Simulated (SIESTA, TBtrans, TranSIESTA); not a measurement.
# Transport through 5 layers of NaF(001) between Nb(100) leads

Aim: the current through 5 layers of NaF(001) between Nb(100) leads as the bias grows, with the potential solved under bias. The current runs along the third cell vector; the first and last atoms are layers of the leads.

Main program and level: SIESTA 5.4.2, TranSIESTA 5.4.2 and TBtrans 5.4.2; PBE, numerical atomic orbitals (DZP), PseudoDojo norm-conserving files converted to PSML; Green functions with half-infinite leads, in the first sound run; inputs show where later runs differ.

Most raw output is cut from this account.

## (1) Set-up

The cell holds 23 atoms: 13 Nb, 5 F and 5 Na. Its edges and angles: a = 3.320 Å, b = 3.320 Å, c = 34.120 Å, α = 90.0°, β = 90.0°, γ = 90.0°. Regions: left electrode layer, 4 atoms (4 Nb); scattering region, 15 atoms (5 Nb, 5 F and 5 Na); right electrode layer, 4 atoms (4 Nb). The structure's axis is c.

Coordinates:

```xyz
23
Lattice="3.3200 0.0000 0.0000 0.0000 3.3200 0.0000 0.0000 0.0000 34.1200" Properties=species:S:1:pos:R:3 pbc="T T T"
Nb    0.0000    0.0000    0.8300
Nb    1.6600    1.6600    2.4900
Nb    0.0000    0.0000    4.1500
Nb    1.6600    1.6600    5.8100
Nb    0.0000    0.0000    7.4700
Nb    1.6600    1.6600    9.1300
F     1.6600    1.6600   11.6300
Na    0.0000    0.0000   11.6300
F     0.0000    0.0000   13.9300
Na    1.6600    1.6600   13.9300
F     1.6600    1.6600   16.2300
Na    0.0000    0.0000   16.2300
F     0.0000    0.0000   18.5300
Na    1.6600    1.6600   18.5300
F     1.6600    1.6600   20.8300
Na    0.0000    0.0000   20.8300
Nb    1.6600    1.6600   23.3300
Nb    0.0000    0.0000   24.9900
Nb    1.6600    1.6600   26.6500
Nb    0.0000    0.0000   28.3100
Nb    1.6600    1.6600   29.9700
Nb    0.0000    0.0000   31.6300
Nb    1.6600    1.6600   33.2900
```

## (2) Bulk run of the lead

The half-infinite leads enter through self-energies, which come from the Hamiltonian of one bulk principal layer. This run also gives the lead's Fermi level, to which the junction is matched.

File ELEC.fdf:

```
SystemLabel ELEC
NumberOfAtoms 4
NumberOfSpecies 3
%block ChemicalSpeciesLabel
  1 41 Nb
  2 9 F
  3 11 Na
%endblock ChemicalSpeciesLabel
LatticeConstant 1.0 Ang
%block LatticeVectors
  3.320000 0.000000 0.000000
  0.000000 3.320000 0.000000
  0.000000 0.000000 6.640000
%endblock LatticeVectors
AtomicCoordinatesFormat Ang
%block AtomicCoordinatesAndAtomicSpecies
  0.000000 0.000000 0.830000 1
  1.660000 1.660000 2.490000 1
  0.000000 0.000000 4.150000 1
  1.660000 1.660000 5.810000 1
%endblock AtomicCoordinatesAndAtomicSpecies
XC.Functional GGA
XC.Authors PBE
PAO.BasisSize DZP
PAO.EnergyShift 0.01 Ry
PAO.SplitNorm 0.15
Mesh.Cutoff 300 Ry
ElectronicTemperature 300 K
Spin non-polarized
MaxSCFIterations 200
SCF.MustConverge true
SCF.DM.Tolerance 0.0001
SCF.H.Tolerance 0.001 eV
SCF.Mixer.Method Pulay
SCF.Mixer.Weight 0.05
SCF.Mixer.History 10
WriteMullikenPop 1
%block kgrid.MonkhorstPack
  8 0 0 0.0
  0 8 0 0.0
  0 0 14 0.0
%endblock kgrid.MonkhorstPack
Diag.ParallelOverK true
TS.HS.Save true
TS.DE.Save true
```

Command:

```console
OMP_NUM_THREADS=1 mpirun -n 4 siesta ELEC.fdf > main.lead.out
```

Run time: 14 s. Hardware: 4 MPI ranks of Arm Neoverse V1, shared host; peak memory 0.77 GiB.

This step gave:

```
free energy                                    : -6776.6581 eV
Fermi energy                                   : -4.189 eV
orbitals                                       : 76
largest coupling past the next principal layer : 0 eV
```

SIESTA lists orbital radii in bohr. The longest on the lead's atoms, 7.97 bohr, is 4.22 Å, so two such orbitals overlap up to 8.43 Å; the nearest atoms of layers two apart are 8.63 Å apart. The projectors of the pseudopotentials let the Hamiltonian reach a little farther than the overlap.

The open system couples each principal layer to its neighbours alone. The stored Hamiltonian has no element past the next layer.

## (3) Self-consistent junction, 0 V, case first run

This step: PBE, numerical atomic orbitals (DZP), PseudoDojo norm-conserving files converted to PSML; open system by non-equilibrium Green functions (TranSIESTA 5.4.2).

The scattering region is made self-consistent with the leads attached; the density comes from a contour in the complex plane, and the charge is free to flow in or out.

File DEV.fdf:

```
SystemLabel DEV
NumberOfAtoms 23
NumberOfSpecies 3
%block ChemicalSpeciesLabel
  1 41 Nb
  2 9 F
  3 11 Na
%endblock ChemicalSpeciesLabel
LatticeConstant 1.0 Ang
%block LatticeVectors
  3.320000 0.000000 0.000000
  0.000000 3.320000 0.000000
  0.000000 0.000000 34.120000
%endblock LatticeVectors
AtomicCoordinatesFormat Ang
%block AtomicCoordinatesAndAtomicSpecies
  0.000000 0.000000 0.830000 1
  1.660000 1.660000 2.490000 1
  0.000000 0.000000 4.150000 1
  1.660000 1.660000 5.810000 1
  0.000000 0.000000 7.470000 1
  1.660000 1.660000 9.130000 1
  1.660000 1.660000 11.630000 2
  0.000000 0.000000 11.630000 3
  0.000000 0.000000 13.930000 2
  1.660000 1.660000 13.930000 3
  1.660000 1.660000 16.230000 2
  0.000000 0.000000 16.230000 3
  0.000000 0.000000 18.530000 2
  1.660000 1.660000 18.530000 3
  1.660000 1.660000 20.830000 2
  0.000000 0.000000 20.830000 3
  1.660000 1.660000 23.330000 1
  0.000000 0.000000 24.990000 1
  1.660000 1.660000 26.650000 1
  0.000000 0.000000 28.310000 1
  1.660000 1.660000 29.970000 1
  0.000000 0.000000 31.630000 1
  1.660000 1.660000 33.290000 1
%endblock AtomicCoordinatesAndAtomicSpecies
XC.Functional GGA
XC.Authors PBE
PAO.BasisSize DZP
PAO.EnergyShift 0.01 Ry
PAO.SplitNorm 0.15
Mesh.Cutoff 300 Ry
ElectronicTemperature 300 K
Spin non-polarized
MaxSCFIterations 200
SCF.MustConverge true
SCF.DM.Tolerance 0.002
SCF.H.Tolerance 0.03 eV
TS.SCF.DM.Tolerance 0.0001
TS.SCF.H.Tolerance 2.205e-04 Ry
SCF.Mixer.Method Pulay
SCF.Mixer.Weight 0.05
SCF.Mixer.History 10
WriteMullikenPop 1
%block kgrid.MonkhorstPack
  8 0 0 0.0
  0 8 0 0.0
  0 0 2 0.0
%endblock kgrid.MonkhorstPack
%block TS.Elecs
  Left
  Right
%endblock TS.Elecs
%block TS.Elec.Left
  HS ELEC.TSHS
  DM-init bulk
  chemical-potential Left
  semi-inf-direction -A3
  electrode-position 1
  bulk true
  Eta 0.0001 eV
  Out-of-core true
  tbt.Out-of-core false
%endblock TS.Elec.Left
%block TS.Elec.Right
  HS ELEC.TSHS
  DM-init bulk
  chemical-potential Right
  semi-inf-direction +A3
  electrode-position end -1
  bulk true
  Eta 0.0001 eV
  Out-of-core true
  tbt.Out-of-core false
%endblock TS.Elec.Right
%block TS.ChemPots
  Left
  Right
%endblock TS.ChemPots
%block TS.ChemPot.Left
  mu V/2
  contour.eq
    begin
      C-Left
      T-Left
    end
%endblock TS.ChemPot.Left
%block TS.Contour.C-Left
  part circle
  from -80.0 eV + V/2 to -10 kT + V/2
  points 40
  method g-legendre
%endblock TS.Contour.C-Left
%block TS.Contour.T-Left
  part tail
  from prev to inf
  points 10
  method g-fermi
%endblock TS.Contour.T-Left
%block TS.ChemPot.Right
  mu -V/2
  contour.eq
    begin
      C-Right
      T-Right
    end
%endblock TS.ChemPot.Right
%block TS.Contour.C-Right
  part circle
  from -80.0 eV - V/2 to -10 kT - V/2
  points 40
  method g-legendre
%endblock TS.Contour.C-Right
%block TS.Contour.T-Right
  part tail
  from prev to inf
  points 10
  method g-fermi
%endblock TS.Contour.T-Right
TS.Elecs.Neglect.Principal true
TS.Contours.Eq.Pole 2.5 eV
%block TS.Contours.nEq
  neq
%endblock TS.Contours.nEq
%block TS.Contour.nEq.neq
  part line
  from -|V|/2 - 5 kT to |V|/2 + 5 kT
  delta 0.02 eV
  method mid-rule
%endblock TS.Contour.nEq.neq
Diag.ParallelOverK true
SaveElectrostaticPotential true
DM.UseSaveDM true
SolutionMethod transiesta
TS.Voltage 0 eV
TS.SCF.dQ.Converge false
TS.Contours.nEq.Eta 0.005 eV
```

Command:

```console
OMP_NUM_THREADS=1 mpirun -n 4 siesta DEV.fdf > main.scf0.out
```

Run time: 10 min. Hardware: 4 MPI ranks; peak memory 1.2 GiB.

This step gave:

```
orbitals                         : 357
excess charge of the open region : -0.0115 e
```

The open region is not held to a fixed charge; it ends 0.011 electron under neutrality, which is small. The largest force on an atom between the electrode layers and over 3 Å from them is 1.2 eV/Å, so this geometry lies well off its minimum at this level.

## (4) Transmission at zero bias, case first run

This step: PBE, numerical atomic orbitals (DZP), PseudoDojo norm-conserving files converted to PSML; open system by non-equilibrium Green functions (TBtrans 5.4.2).

With the Hamiltonian fixed, the transmission follows on an energy grid along the real axis; no further self-consistency is needed.

File TBT.fdf:

```
TS.Voltage 0 eV
%block TBT.k
  16 0 0 0.0
  0 16 0 0.0
  0 0 1 0.0
%endblock TBT.k
%block TBT.Contour.line
  from -1.02 eV to 1.02 eV
  delta 0.04 eV
  method mid-rule
%endblock TBT.Contour.line
TBT.T.Bulk true
TBT.DOS.Gf true
TBT.T.Eig 0
TBT.Elecs.Eta 0.0001 eV
%include DEV.fdf
```

Command:

```console
OMP_NUM_THREADS=1 mpirun -n 4 tbtrans TBT.fdf > main.tbt0.out
```

Elapsed: 1.8 min, on 4 MPI ranks; peak memory 0.2 GiB.

Numbers from this step:

- transmission at the Fermi level: 2.80e-4
- open channels of the lead: 2.680
- conductance: 3.71e-4 G₀
- conductance per area: 2.61e11 S/m²
- thermopower: -108.5 μV/K

One spin. Transmission against energy, zero at the Fermi level:

```tsv
energy (eV)	transmission
-1.000	6.7e-7
-0.920	1.0e-6
-0.880	9.5e-7
-0.800	1.6e-6
-0.720	2.2e-6
-0.640	1.2e-5
-0.600	1.3e-5
-0.520	3.9e-6
-0.440	5.5e-6
-0.360	4.5e-4
-0.320	1.6e-5
-0.240	1.9e-5
-0.160	3.4e-4
-0.120	1.5e-4
-0.040	2.1e-4
0.000	2.8e-4
0.040	4.5e-4
0.120	0.00220
0.160	0.00750
0.240	0.00468
0.280	0.0179
0.320	0.00496
0.360	0.00537
0.440	0.0155
0.480	0.0270
0.520	0.0245
0.600	0.0222
0.640	0.0232
0.720	0.0360
0.800	0.0428
0.880	0.0423
0.920	0.0423
1.000	0.0472
```

At the mean Fermi level; k in fractions of b1, b2. Transmission by k, the first 40 of 130 rows:

```tsv
k1	k2	weight	t
-0.4375	0	0.007812	9.34e-7
-0.375	0	0.007812	5.31e-7
-0.3125	0	0.007812	2.15e-6
-0.25	0	0.007812	3.42e-5
-0.1875	0	0.007812	0.003622
-0.125	0	0.007812	7.52e-4
-0.0625	0	0.007812	9.66e-6
0	0	0.003906	2.09e-12
0.5	0	0.003906	1.09e-6
-0.4375	0.0625	0.007812	2.11e-6
-0.375	0.0625	0.007812	1.33e-6
-0.3125	0.0625	0.007812	4.04e-6
-0.25	0.0625	0.007812	1.59e-5
-0.1875	0.0625	0.007812	1.70e-4
-0.125	0.0625	0.007812	0.006016
-0.0625	0.0625	0.007812	5.84e-4
0	0.0625	0.007812	9.66e-6
0.0625	0.0625	0.007812	5.84e-4
0.125	0.0625	0.007812	0.006016
0.1875	0.0625	0.007812	1.70e-4
0.25	0.0625	0.007812	1.59e-5
0.3125	0.0625	0.007812	4.04e-6
0.375	0.0625	0.007812	1.33e-6
0.4375	0.0625	0.007812	2.11e-6
0.5	0.0625	0.007812	2.66e-6
-0.4375	0.125	0.007812	5.58e-7
-0.375	0.125	0.007812	1.64e-6
-0.3125	0.125	0.007812	5.55e-6
-0.25	0.125	0.007812	5.59e-6
-0.1875	0.125	0.007812	2.31e-6
-0.125	0.125	0.007812	4.57e-4
-0.0625	0.125	0.007812	0.006016
0	0.125	0.007812	7.52e-4
0.0625	0.125	0.007812	0.006016
0.125	0.125	0.007812	4.57e-4
0.1875	0.125	0.007812	2.31e-6
0.25	0.125	0.007812	5.59e-6
0.3125	0.125	0.007812	5.55e-6
0.375	0.125	0.007812	1.64e-6
0.4375	0.125	0.007812	5.58e-7
```

Mulliken DOS an atom, one spin over height of the atomic layer and energy from the Fermi level.

log10 of the mean of each cell in states/eV; the least values stand at a floor. Values, 12 rows by 10 columns:
```
-0.8 -0.4 -1.8 -2.0 -2.1 -2.0 -1.8 -0.3 -0.8 -0.6
-0.8 -0.3 -1.8 -2.0 -2.1 -2.0 -1.6 -0.1 -0.7 -0.5
-0.7 -0.2 -1.8 -2.1 -2.3 -2.1 -1.6 -0.1 -0.6 -0.5
-0.4  0.0 -1.7 -2.2 -2.5 -2.2 -1.6  0.0 -0.5 -0.5
-0.3  0.1 -1.6 -2.1 -2.4 -2.2 -1.6  0.1 -0.3 -0.4
-0.3  0.2 -1.5 -2.5 -3.1 -2.5 -1.5  0.2 -0.3 -0.3
-0.3 -0.1 -1.7 -2.8 -3.8 -2.8 -1.7 -0.1 -0.3 -0.2
-0.2 -0.1 -1.8 -2.9 -4.1 -2.9 -1.8 -0.1 -0.2 -0.2
-0.3 -0.2 -1.8 -2.9 -3.7 -2.8 -1.7 -0.1 -0.2 -0.1
-0.3 -0.2 -1.8 -3.0 -4.1 -3.0 -1.8 -0.2 -0.2 -0.2
-0.3 -0.2 -1.8 -3.1 -5.4 -3.1 -1.8 -0.2 -0.3 -0.2
-0.3 -0.2 -1.8 -3.3 -5.7 -3.3 -1.8 -0.2 -0.3 -0.2
```
Columns: height of the atomic layer (Å) from 7.47 to 26.6 (not evenly spaced); rows upwards: energy from the Fermi level (eV) from -1 to 1.

One spin. Open channels of the lead against energy, zero at the Fermi level:

```tsv
energy (eV)	open channels of the lead
-1.000	1.92
-0.960	1.85
-0.880	1.89
-0.840	1.98
-0.800	1.89
-0.720	1.92
-0.680	1.88
-0.640	1.95
-0.560	2.01
-0.520	2.08
-0.440	2.35
-0.400	2.67
-0.360	2.73
-0.280	3.13
-0.240	3.35
-0.200	3.21
-0.120	3.00
-0.080	3.01
-0.040	2.98
0.000	2.68
0.040	2.67
0.080	2.51
0.120	2.45
0.200	2.26
0.240	2.09
0.280	2.04
0.360	1.74
0.400	1.73
0.440	1.69
0.520	1.60
0.560	1.44
0.640	1.35
0.680	1.40
0.720	1.37
0.800	1.37
0.840	1.37
0.880	1.35
0.960	1.38
1.000	1.34
```

One spin; device region. Table of density of states, device by energy, zero at the Fermi level; read off at these points:

energy (eV), density of states, device (states/eV) and a bar from the least value:
```
   -1.000       2.88 ##########
   -0.920       3.08 ###########
   -0.800       2.81 #########
   -0.720       2.70 ########
   -0.600       3.29 ############
   -0.520       3.29 ############
   -0.440       3.07 ###########
   -0.360       4.43 ###################
   -0.320       3.08 ###########
   -0.280       3.59 ##############
   -0.240       3.50 #############
   -0.160       3.57 ##############
   -0.040       3.16 ###########
    0.000       3.28 ############
    0.040       4.23 ##################
    0.160       6.15 ##############################
    0.240       3.93 ################
    0.280       4.36 ###################
    0.320       3.07 ###########
    0.440       2.88 ##########
    0.520       3.03 ##########
    0.600       1.86 ###
    0.720       1.65 ##
    0.800       1.64 ##
    0.840       3.85 ################
    0.920       1.44 #
    1.000       1.35
```

The conductance is 3.7e-4 G0. That is a thermal mean; T at the Fermi level itself gives 2.8e-4 G0. The thermopower is negative, since T(E) rises through the Fermi level. By hand: With G0 = 2e²/h = 77.48 µS, G = 3.7e-4 × 77.48 µS = 0.0287 µS, a resistance of 34.8 MΩ a cell. Per area that is a resistance of 3.84 Ω µm². The largest transmission lies at k = (-0.12, 0.06), 0.0060.

## (5) The open system under bias

This step: PBE, numerical atomic orbitals (DZP), PseudoDojo norm-conserving files converted to PSML; open system by non-equilibrium Green functions (TranSIESTA 5.4.2).

The lower lead's level is set to -0.15 eV and the upper one's to +0.15 eV. The run starts from the density of the voltage before, since a large jump in bias often fails to converge.

DEV.fdf: that of step 3 with these lines changed.

```diff
@@ -48,3 +48,3 @@
 Spin non-polarized
-MaxSCFIterations 200
+MaxSCFIterations 120
 SCF.MustConverge true
@@ -53,6 +53,6 @@
 TS.SCF.DM.Tolerance 0.0001
-TS.SCF.H.Tolerance 2.205e-04 Ry
+TS.SCF.H.Tolerance 3.675e-04 Ry
 SCF.Mixer.Method Pulay
 SCF.Mixer.Weight 0.05
-SCF.Mixer.History 10
+SCF.Mixer.History 4
 WriteMullikenPop 1
@@ -148,3 +148,3 @@
 SolutionMethod transiesta
-TS.Voltage 0 eV
+TS.Voltage -0.3 eV
 TS.SCF.dQ.Converge false
```

Command:

```console
OMP_NUM_THREADS=1 mpirun -n 4 siesta DEV.fdf > main.scf-0.3.out
```

Run time: 38 min. Hardware: 4 MPI ranks; peak memory 1.1 GiB.

Under bias the cycle did not settle; smaller steps in voltage or gentler mixing are the usual cure. The sweep ends here.

## (6) Self-consistent junction, 0 V: basis = "SZP" and split = 0.3

This step: PBE, numerical atomic orbitals (SZP), PseudoDojo norm-conserving files converted to PSML; open system by non-equilibrium Green functions (TranSIESTA 5.4.2).

Changed here: basis SZP, split 0.3. A smaller basis is cheaper as a rule and a larger one more complete; the conductance shows what that is worth. The electrode was run again at this level first.

DEV.fdf: that of step 5 with these lines changed.

```diff
@@ -42,5 +42,5 @@
 XC.Authors PBE
-PAO.BasisSize DZP
+PAO.BasisSize SZP
 PAO.EnergyShift 0.01 Ry
-PAO.SplitNorm 0.15
+PAO.SplitNorm 0.3
 Mesh.Cutoff 300 Ry
@@ -48,3 +48,3 @@
 Spin non-polarized
-MaxSCFIterations 120
+MaxSCFIterations 200
 SCF.MustConverge true
@@ -53,6 +53,6 @@
 TS.SCF.DM.Tolerance 0.0001
-TS.SCF.H.Tolerance 3.675e-04 Ry
+TS.SCF.H.Tolerance 2.205e-04 Ry
 SCF.Mixer.Method Pulay
 SCF.Mixer.Weight 0.05
-SCF.Mixer.History 4
+SCF.Mixer.History 10
 WriteMullikenPop 1
@@ -148,3 +148,3 @@
 SolutionMethod transiesta
-TS.Voltage -0.3 eV
+TS.Voltage 0 eV
 TS.SCF.dQ.Converge false
```

Command:

```console
OMP_NUM_THREADS=1 mpirun -n 4 siesta DEV.fdf > main.v0.scf0.out
```

Run time: 2.8 min. Hardware: 4 MPI ranks; peak memory 1.1 GiB.

This step gave:

* orbitals: 254
* excess charge of the open region: -0.00817 e

The open region is not held to a fixed charge; it ends 0.0082 electron under neutrality, which is small. The largest force on an atom between the electrode layers and over 3 Å from them is 1.1 eV/Å, so this geometry lies well off its minimum at this level.

## (7) Transmission at zero bias: basis = "SZP" and split = 0.3

This step: PBE, numerical atomic orbitals (SZP), PseudoDojo norm-conserving files converted to PSML; open system by non-equilibrium Green functions (TBtrans 5.4.2).

TBT.fdf is that of step 4.

Command:

```console
OMP_NUM_THREADS=1 mpirun -n 4 tbtrans TBT.fdf > main.v0.tbt0.out
```

Elapsed: 38 s, on 4 MPI ranks; peak memory 0.18 GiB.

This step gave:

```yaml
transmission_at_the_fermi_level: 5.37e-4
open_channels_of_the_lead: 2.744
conductance: 7.15e-4 G₀
conductance_per_area: 5.03e11 S/m²
thermopower: -134.0 μV/K
```

One spin. The transmission by energy, zero at the Fermi level:

```tsv
energy (eV)	transmission
-1.000	3.1e-6
-0.920	5.2e-6
-0.800	7.0e-6
-0.720	1.4e-5
-0.600	3.5e-5
-0.520	1.4e-5
-0.440	8.4e-6
-0.320	5.2e-5
-0.240	3.4e-5
-0.160	3.3e-4
-0.040	2.9e-4
0.000	5.4e-4
0.040	8.7e-4
0.160	0.0148
0.240	0.0115
0.280	0.0163
0.320	0.0148
0.440	0.0189
0.520	0.0316
0.600	0.0368
0.680	0.0464
0.720	0.0426
0.800	0.0386
0.920	0.0542
1.000	0.0746
```

The conductance is 7.1e-4 G0, 1.9 times that of the case first run. That is a thermal mean; T at the Fermi level itself gives 5.4e-4 G0. The thermopower is negative, since T(E) rises through the Fermi level. Per area that is a resistance of 1.99 Ω µm².

## (8) Current against voltage

This step: PBE, numerical atomic orbitals (SZP), PseudoDojo norm-conserving files converted to PSML; open system by non-equilibrium Green functions (SIESTA post-processed).

The currents of all voltages are gathered, beside the estimate that a fixed zero-bias T(E) would give.

The current through one cell, both spins by bias:

```tsv
bias (V)	self-consistent (nA)	from the zero-bias transmission (nA)
0.000	0	0
-0.300	-7.01	-46.9
-0.600	-17.4	-176
```

## (9) What came out

```json
{
 "conductance, first run": "3.7e-4 G₀",
 "conductance, basis SZP, split 0.3": "7.1e-4 G₀",
 "current at -0.6 V, basis SZP, split 0.3": "-17.4 nA"
}
```

**Reading.** The zero-bias conductance is 3.7e-4 G0; for this first case no current-voltage curve was obtained, because fewer than two biased runs ended. In the case first run the junction passes 0.013 % of what the lead's channels allow, which is tunnelling. At -0.6 V the self-consistent current is 0.099 times what the zero-bias transmission gives. The geometry stands as built, unrelaxed; at zero bias the first case bears forces up to 1.2 eV/Å on atoms away from the electrode layers. The transverse mesh and the energy step were not refined, so the conductance is not shown to be converged. TranSIESTA warns that the electrodes have fewer than the 20 k-points along the current that it recommends. The barrier is strained to the lead's lattice, with one termination and registry; semilocal functionals give it too small a gap. Of the session's 12 records, 5 are not shown: repeated electrode runs and relaxations, cycles of the same form as earlier ones, some side tests of settings, or summaries that rest on unsound runs.

[Logs are printed without paths, hosts, clocks, repeated set-up lines and the standing remarks that a program may print on its own settings, such as how far it seeks lower states.]

[Hosts, paths, dates, database ids (printed as entryN), source tags and the programs' standing remarks are cut or masked in the printed files.]
